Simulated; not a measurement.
Records of electronic-structure calculations.

NbTe2 monolayer (2H): relaxing the cell for a phonon run. The cell holds 3 atoms: 1 Nb and 2 Te. Its edges and angles: a = 3.694 Å, b = 3.694 Å, c = 31.000 Å, α = 90.0°, β = 90.0°, γ = 120.0°. Vacuum lies along c. The calculation used DFT PBE, scalar-relativistic, plane waves, PAW, with cutoff 420 eV, 18×18×1 k-mesh, Methfessel-Paxton occupations, smearing width 0.15 eV in one of its runs. The space group after relaxation (within 0.01 Å) is P-6m2. The lattice constant a is 3.694 Å and the lattice constant b is 3.694 Å. The area per atom is 3.94 Å². It took 3 runs, 47 s in all on 8 threads of Arm Neoverse V2, shared host (the runs of this entry). The largest force component left is 0.36 meV/Å, within the tolerances set. The relaxation keeps the symmetry of its start, so it says nothing on stability against lower symmetry. Values taken over the cell's volume include its vacuum. The runs are without spin polarisation, although the cell has an odd electron count. Spin-orbit coupling is left out, which can matter for the heavy elements here. The starting cell was built on a prototype and not taken from a measurement.

[Hosts, paths, dates, database ids (printed as entryN), source tags and the programs' standing remarks are cut or masked in the printed files.]
